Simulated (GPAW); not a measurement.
Computed results, one entry a study.

**Geometry or basis: what sets the conductance of a Ru chain with two Au atoms in line**

The cell holds 18 atoms: 16 Ru and 2 Au. Its edges and angles: a = 9.000 Å, b = 9.000 Å, c = 41.139 Å, α = 90.0°, β = 90.0°, γ = 90.0°. Regions: left lead, 8 atoms (8 Ru); channel, 2 atoms (2 Au); right lead, 8 atoms (8 Ru). Vacuum lies along a and b. The structure is stacked along c, and the current runs across the ab planes.

- method: GPAW LCAO, PAW setups; Landauer transmission from Green's functions with principal layers (ASE), zero bias (and 2 further levels or steps)
- program: GPAW 26.7.0
- settings of one run: DZP basis, PBE, grid spacing 0.2 Å, smearing width 0.1 eV, energies (-2, 2, 0.025) eV, broadening 0.0001 eV, 1×1×2 SCF mesh, 10 k-points along the leads, period 11.25 Å, temperature 300 K, bias (0.1, 0.2, 0.5, 1, 1.5, 2) V
- cost: 7 runs, 46 min in all on 1 thread of Arm Neoverse V1, shared host (the runs of this entry)
- notes: The leads kept an estimated spacing and the cell its length, so the junction may be under some tension or compression. The geometry comes from the orbital basis, which tends to overbind, and kept the symmetry of the start, so a structure of lower symmetry may lie lower. The run had no spin polarisation, so a magnetic state, which chains and small molecules with open shells often have, wasn’t tested. Spin-orbit coupling is left out, which matters for the heavy atoms here. The currents use the zero-bias T(E) throughout, which holds only while the bias is small against the distance to the nearest feature.
- conductance: 0.943 G₀
- transmission at the Fermi level, mean of the spins: 0.943

In the dzp basis the junction conducts 0.943 G₀ at 300 K, with T = 0.943 a spin at the Fermi level; the sz basis reaches that conductance within 10 %. Relaxation moved atoms by up to 0.13 Å and took the conductance from 1.06 to 0.943 G₀, as a ratio a larger change than the step from dzp to the minimal basis.

[Hosts, paths, dates, database ids (printed as entryN), source tags and the programs' standing remarks are cut or masked in the printed files.]
